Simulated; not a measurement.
# MgI2/MgI2/MgI2 (1T multilayer): band gap by G0W0 on PBEsol, part 2 of 2

How far does one-shot GW move the PBEsol gap of MgI2/MgI2/MgI2 (1T multilayer)?

PBEsol, then G0W0 on it, plane waves, PAW. Known limits of the many-body steps: not at the basis limit; coarse mesh for a sheet; no spin-orbit coupling.

So far. Step 3 (The PBEsol band structure): The gap is indirect, with the least direct gap 0.40 eV higher.

## 4. One-shot GW

G0W0 replaces the xc potential by the self-energy, built once from these orbitals. Only a window of levels is corrected, while the sums run over the empty bands that the input names.

This step: G0W0 on PBEsol, plane waves, PAW.

input.yaml

```yaml
crystal:
  lattice:
    - [4.0644261213, 0.0, 0.0]
    - [-2.0322130607, 3.5198962729, 0.0]
    - [0.0, 0.0, 56.3]
  atoms:
    - { symbol: Mg, position: [0.0, 0.0, 0.382909223] }
    - { symbol: I, position: [0.3333333333, 0.6666666667, 0.4126344329] }
    - { symbol: I, position: [0.6666666667, 0.3333333333, 0.353086337] }
    - { symbol: Mg, position: [0.0, 0.0, 0.5] }
    - { symbol: I, position: [0.3333333333, 0.6666666667, 0.529656944] }
    - { symbol: I, position: [0.6666666667, 0.3333333333, 0.470343056] }
    - { symbol: Mg, position: [0.0, 0.0, 0.617090777] }
    - { symbol: I, position: [0.3333333333, 0.6666666667, 0.646913663] }
    - { symbol: I, position: [0.6666666667, 0.3333333333, 0.5873655671] }
  periodic: [true, true, false]
kpoints:
  mp_grid: { grid: [3, 3, 1] }
hamiltonian:
  xc: pbesol
scf:
  occupations: { method: fixed }
  convergence: { dr2_threshold: 1.0e-10 }
gw:
  n_empty_bands: 958
  ecut_chi: 65.0
  qp_bands: [v3, c3]
  qp_kpoints: band_edges
  screening: { model: contour_deformation }
```

Started as:

```bash
dft run input.yaml --threads 8 --pin off --max-ram 17510MiB --backend cpu --events-out ev --progress --plain --runs-dir out
```

Numbers of over 12 decimals in the logs are rounded to 6 here.

Log:

```text
[...]
Crystal: 9 atoms, lattice volume = 805.448 Å³
Basis set: ecut = 420 eV, 15741 PW (Γ)
Bands: 80, of which v1, the nominal top of the filled ones, is band 66 counted from 1 (65 counted from 0)
Symmetry: 12 space group operations
[...]
k-points: 3 of 9
[...]
SCF iter   1: F=—  HF=-50338.875586 eV  |F-HF|=—  |Δ(HF+E_count)|=         —  Δρ=1.19e-3  dr2=1.58e-2  ethr=1.77e-3  ⟨swp⟩=7.7  Hψ=916  notcnv=0  defer=36
[...]
SCF iter  10: F=-50338.866783 eV  HF=-50338.866783 eV  |F-HF|=1.18e-9  |Δ(HF+E_count)|=  7.28e-10  Δρ=7.51e-8  dr2=4.35e-11  ethr=1.00e-12  ⟨swp⟩=34.7  Hψ=2076  notcnv=0
SCF 1 converged in 10 iterations: F = -50338.866783 eV  dr2 = 4.35e-11
[...]
G₀W₀ screening: q 1/3
[... further progress lines ...]
[...]
SCF converged after 10 iterations
Free energy (F): -50338.866783 eV
[...]
Internal energy: -50338.866783 eV  (E = F + TS)
E sigma→0 (E₀):  -50338.866783 eV
Fermi energy:    -6.202309 eV
[...]
--- Band table (eV) ---
  k-point 0: bands = [... 62 lower, -6.2389, -6.2389, -6.2023, -6.2023, -2.2923, -1.9425 (-1.9425°), -1.5131 (-1.5131°), -1.4650 (-1.4650°), ... 10 higher]
  k-point 1: bands = [... 62 lower, -6.7861, -6.7327, -6.6375, -6.5337, -2.3911, -2.1839, -2.0583, -1.2221, ... 10 higher]
  k-point 2: bands = [... 62 lower, -7.1804, -7.1804, -6.8492, -6.8492, -2.3673, -1.9311, -1.4289, -0.4838, ... 10 higher]
  ° read free of the cell's end (the report's vacuum.weakly_bound_levels)
--- G₀W₀: contour deformation, 6 samples at zero and on the imaginary axis and 1 off it, 9 q-points, 958 empty bands' worth ---
  eigenvalues of the whole cell's RPA ε∞ on this k-mesh (on a slab, of 1 + 4πα/V) = 1.2677, 2.6809, 2.6809; static W/v taken at q = 0 is 0.412771
  bands read: the sum over 1024 bands ends inside a degenerate multiplet in 1 slot, whose members it reads at an even weight; the widest, k=0: bands 1024 to 1025 (counted from 1) at 1/2 each
  gw.qp_kpoints: band_edges: 3 of 3 stored k-points solved, in 1 pass; an edge of the gap read off the rows below is read off those points alone
    ik  band        ε_KS         Σx   Σc(E_QP)       V_xc       Z   E_QP_lin       E_QP  E_QP is
     0    64     -6.2389   -18.0274     1.9013   -15.2504  0.7868    -7.1258    -7.1145  root
     0    65     -6.2023   -18.0444     1.9096   -15.2960  0.7886    -7.0509    -7.0411  root
     0    66     -6.2023   -18.0444     1.9096   -15.2960  0.7886    -7.0509    -7.0411  root
     0    67     -2.2923    -7.2575    -3.5895   -11.5948  0.8151    -1.5377    -1.5445  root
     0    68     -1.9425    -6.9654    -3.5309   -11.3223  0.8136    -1.1074    -1.1165  root
     0    69     -1.5131    -6.7731    -3.7131   -11.3484  0.8079    -0.6404    -0.6509  root
     1    64     -6.7327   -17.1984     1.8567   -14.5613  0.7881    -7.5215    -7.5130  root
     1    65     -6.6375   -17.6452     1.9530   -14.7903  0.7844    -7.5519    -7.5394  root
     1    66     -6.5337   -17.7293     1.9439   -14.9399  0.7870    -7.3894    -7.3791  root
     1    67     -2.3911    -6.5698    -3.5858   -10.8625  0.8065    -1.6781    -1.6842  root
     1    68     -2.1839    -6.4044    -3.6077   -10.7795  0.8041    -1.4087    -1.4165  root
     1    69     -2.0583    -6.2852    -3.6781   -10.7002  0.8044    -1.3143    -1.3214  root
     2    64     -7.1804   -16.9868     1.9715   -14.0925  0.7819    -8.1168    -8.1032  root
     2    65     -6.8492   -17.2547     1.8948   -14.5578  0.7866    -7.6606    -7.6513  root
     2    66     -6.8492   -17.2547     1.8948   -14.5578  0.7866    -7.6606    -7.6513  root
     2    67     -2.3673    -6.3800    -3.4570   -10.4595  0.8087    -1.7402    -1.7447  root
     2    68     -1.9311    -6.7612    -3.5132   -11.0180  0.8041    -1.1801    -1.1874  root
     2    69     -1.4289    -7.4534    -3.6918   -11.9827  0.7982    -0.5813    -0.5913  root
```

It took 4.6 min on 8 threads of Arm Neoverse V1, shared host; peak memory 10 GiB.

This step gave:

```yaml
bands_summed: 1024
plane_waves_in_the_screening_matrix: 993
q_points_in_the_mesh: 9
g0w0_gap_on_the_mesh: 5.296 eV
k_of_the_valence_top: 0, 0, 0
k_of_the_conduction_bottom: 0.3333, 0.3333, 0
starting_gap_on_the_mesh: 3.811 eV
z_at_the_valence_top: 0.7886
z_at_the_conduction_bottom: 0.8087
least_direct_g0w0_gap_on_the_computed_points: 5.497 eV
```

The gap on the mesh goes from 3.81 eV to 5.30 eV, a correction of +1.49 eV, though a band edge has moved to another state. The start differs from the 3.52 eV found before because this mesh misses an edge.

Limits: finite bands, cutoff and mesh; coarse mesh for a sheet; no spin-orbit coupling. v1 is the top filled band, c1 the lowest empty one. Levels before and after the correction, in eV, zero at the valence-band top of each column:

```csv
,conduction bottom,valence top
Kohn-Sham,3.81,0.00
G0W0,5.30,0.00
```

```csv
,level,occupation,energy (eV)
Kohn-Sham,Γ v3,2,-0.037
Kohn-Sham,Γ v2-v1,2,0.000
Kohn-Sham,Γ c1,0,3.910
Kohn-Sham,Γ c2,0,4.260
Kohn-Sham,Γ c3,0,4.689
Kohn-Sham,(0.333 0.333 0) v3,2,-0.978
Kohn-Sham,(0.333 0.333 0) v2-v1,2,-0.647
Kohn-Sham,(0.333 0.333 0) c1,0,3.835
Kohn-Sham,(0.333 0.333 0) c2,0,4.271
Kohn-Sham,(0.333 0.333 0) c3,0,4.773
G0W0,Γ v3,2,-0.073
G0W0,Γ v2-v1,2,0.000
G0W0,Γ c1,0,5.497
G0W0,Γ c2,0,5.925
G0W0,Γ c3,0,6.390
G0W0,(0.333 0.333 0) v3,2,-1.062
G0W0,(0.333 0.333 0) v2-v1,2,-0.610
G0W0,(0.333 0.333 0) c1,0,5.296
G0W0,(0.333 0.333 0) c2,0,5.854
G0W0,(0.333 0.333 0) c3,0,6.450
```

The parts of the quasiparticle energy at the two band edges (eV; QP = start + Σx + Σc − Vxc):

```csv
run,edge,start,Σx,Σc,Vxc,Z,QP
G0W0,valence top,-6.20,-18.04,1.91,-15.30,0.79,-7.04
G0W0,conduction bottom,-2.37,-6.38,-3.46,-10.46,0.81,-1.74
```

 Where G0W0 reorders the edges (G0W0), the two states listed lie further apart at the start than the starting gap.

## 5. What spin-orbit coupling does to the gap

Spin-orbit coupling can split or shift the edges; a non-collinear run measures by how much.

This step: DFT, PBEsol with spin-orbit coupling, plane waves, PAW.

input.yaml, the sections that differ from step 4:

```yaml
kpoints:
  mp_grid: { grid: [6, 6, 1] }
  band_path:
    path:
      - [0.0, 0.0, 0.0]
      - [0.5, 0.0, 0.0]
      - [0.3333333333, 0.3333333333, 0.0]
      - [0.45, 0.0, 0.0]
    npoints: 1
scf:
  occupations: { method: fixed }
  n_extra_bands: 14
magnetization:
  noncollinear: true
  spin_orbit: true
output:
  eigenvalues: true
  forces: true
  stress: true
  write_density: true
  write_potential: true
  elf: true
  volumetric_format: npy
# crystal, hamiltonian: as in step 4
# gw: removed
```

Log:

```text
[...]
non-collinear run that drives no moment, with spin-orbit: no starting moment large enough to seed its density (crystal.atoms[].spin), no starting occupations that ask for one, no magnetisation constraint and no magnetic field, so the semilocal B_xc is pinned to zero
Crystal: 9 atoms, lattice volume = 805.448 Å³
Basis set: ecut = 420 eV, 15741 PW (Γ), exchange–correlation on 60×60×768 points (8 copies of the dense FFT grid, shifted against one another)
Bands: 146, of which v1, the nominal top of the filled ones, is band 132 counted from 1 (131 counted from 0)
Symmetry: 12 space group operations + 12 with time reversal
[...]
k-points: 7 of 36
Projection manifold: j_resolved (fully-relativistic pseudo-atomic orbitals)
[...]
SCF iter   1: F=—  HF=-50357.701346 eV  |F-HF|=—  |Δ(HF+E_count)|=         —  Δρ=9.97e-3  dr2=1.37e0  dr2_m=0.00e0 (ungated)  ethr=1.06e-3  |M|=0.00e0 ∫|m|=0.00e0 μB  |m|>n=0.0e0 m-floor=0.0e0 τ_xc=0.0e0  β_m=0.30  ⟨swp⟩=2.0  Hψ=3212  notcnv=0  defer=66
[...]
spin=Noncollinear: Resta preconditioning applied to the charge; magnetization (m_x, m_y, m_z) channels mix plain (no charge-response kernel on spin).
SCF iter   2: F=—  HF=-50357.424052 eV  |F-HF|=—  |Δ(HF+E_count)|=   2.77e-1  Δρ=6.91e-3  dr2=5.96e-1  dr2_m=0.00e0 (ungated)  ethr=1.04e-3  |M|=0.00e0 ∫|m|=0.00e0 μB  |m|>n=0.0e0 m-floor=0.0e0 τ_xc=0.0e0  β_m=0.59  ⟨swp⟩=3.3  Hψ=547  notcnv=0  defer=68
[...]
site 7: m = (+0.0000, +0.0000, +0.0000) μB, |m| = 0.0000 μB  (R = 1.19 Å)
  site 8: m = (+0.0000, +0.0000, +0.0000) μB, |m| = 0.0000 μB  (R = 1.19 Å)
Free energy (F): -50357.287854 eV
[...]
Internal energy: -50357.287854 eV  (E = F + TS)
E sigma→0 (E₀):  -50357.287854 eV
Fermi energy:    -5.865285 eV
[...]
--- Forces (eV/Å), atoms counted from 1 ---
  atom   1  Mg    -0.00000000     0.00000000    -0.04007457
  atom   2  I      0.00000000    -0.00000000    -0.01806732
  atom   3  I     -0.00000000     0.00000000    -0.08108990
  atom   4  Mg     0.00000000     0.00000000     0.00000000
  atom   5  I      0.00000000    -0.00000000     0.00755660
  atom   6  I     -0.00000000     0.00000000    -0.00755660
  atom   7  Mg     0.00000000    -0.00000000     0.04007457
  atom   8  I      0.00000000    -0.00000000     0.08108990
  atom   9  I     -0.00000000     0.00000000     0.01806732
  max |Σ_I F_I| component: 3.47e-18 eV/Å
--- 2D stress c σ (N/m, compression-positive) ---
        2.863008      -0.000000       0.000000
        0.000000       2.863008       0.000000
        0.000000       0.000000       0.000000
  P = ½ c Tr σ = 2.8630 N/m
--- Band table (eV; the first three rows and the last of 7) ---
  k-point 0: bands = [... 128 lower, -5.9031, -5.9031, -5.8653, -5.8653, -2.3026, -2.3026, -1.9512 (-1.9512°), -1.9512 (-1.9512°), ... 10 higher]
  k-point 1: bands = [... 128 lower, -6.1885, -6.1885, -6.0056, -6.0056, -1.5303 (-1.5303°), -1.5303 (-1.5303°), -1.4276 (-1.4276°), -1.4276 (-1.4276°), ... 10 higher]
  k-point 2: bands = [... 128 lower, -6.4483, -6.4483, -6.3365, -6.3365, -2.3973, -2.3973, -2.1898, -2.1898, ... 10 higher]
  k-point 6: bands = [... 128 lower, -6.9532, -6.9532, -6.7506, -6.7506, -2.3795, -2.3795, -1.9453, -1.9453, ... 10 higher]
  ° read free of the cell's end (the report's vacuum.weakly_bound_levels)
[key lines of the parts left out:]
SCF converged after 9 iterations
Magnetization: |M| = 0.0000 μB,  M = (+0.0000, +0.0000, +0.0000) μB
```

Wall time 96 s (8 threads); peak memory 8 GiB; 12 min of CPU time.

This step gave:

```yaml
gap: 3.157 eV
valence_top_at: Γ
conduction_bottom_at: k = (0.450, 0.000, 0.000)
least_direct_gap: 3.563 eV
cell_height: 56.3 Å
thickness_between_outer_atoms: 16.54 Å
ionisation_potential_top_face: 5.865 eV
electron_affinity_top_face: 2.709 eV
```

The gap stands −0.37 eV against PBEsol.

With spin-orbit coupling the PBEsol gap goes from 3.522 eV to 3.157 eV, a change of −0.366 eV, read at the same corners and edge points and on the mesh. G0W0 puts an edge on another state, which the coupling shifts by another amount, so no sum is formed.

## 6. What came out

| Item | Value |
| --- | --- |
| PBEsol gap | 3.52 eV, indirect |
| G0W0 gap on the mesh | 5.30 eV, from k = Γ to k = (0.333, 0.333, 0.000) |
| GW settings | 3×3×1 mesh, 958 empty bands, screening to 65 eV |
| known limits | not at the basis limit; coarse mesh for a sheet; no spin-orbit coupling |

What this shows: The correction moves the gap on the mesh from 3.81 eV to 5.30 eV (+1.49 eV). The two states that bound the G0W0 gap shift by −0.84 and +0.62 eV on the run's own scale; in a sheet such absolute shifts are far from their band limit. G0W0 reorders the edges: its gap runs from Γ to (0.333, 0.333, 0.000), states that lie 3.83 eV apart in PBEsol. Like for like they move by +1.46 eV; the correction varies over the zone, so a rigid shift is only rough here. Z is 0.79 and 0.81 at the edges, as usual for well-defined quasiparticles. The GW step took 4.6 min, about 21 times the 13 s of the PBEsol step. The run is at finite bands, cutoff and mesh; with a second rung (461 bands and 36 eV gave 5.16 eV, 1024 bands and 65 eV 5.30 eV), a line in one over the bands estimates the limit at 5.41 eV on this mesh. The mesh in the plane is coarse for a sheet; gap and any exciton binding can still move on denser ones. The many-body steps are scalar-relativistic: spin-orbit coupling is not in them.

[Paths, hosts, dates, memory and timing lines, banners, echoed tables and standing remarks are left out of the program output.]

[Logs are printed without paths, hosts, clocks, repeated set-up lines and the standing remarks that a program may print on its own settings, such as how far it seeks lower states.]

[Runs of the session that timed out or met a known fault of the program may be left out.]

[Cells called generated may have been cut or substituted from an entry of the Crystallography Open Database or the Materials Project.]

[Hosts, paths, dates, database ids (printed as entryN), source tags and the programs' standing remarks are cut or masked in the printed files.]
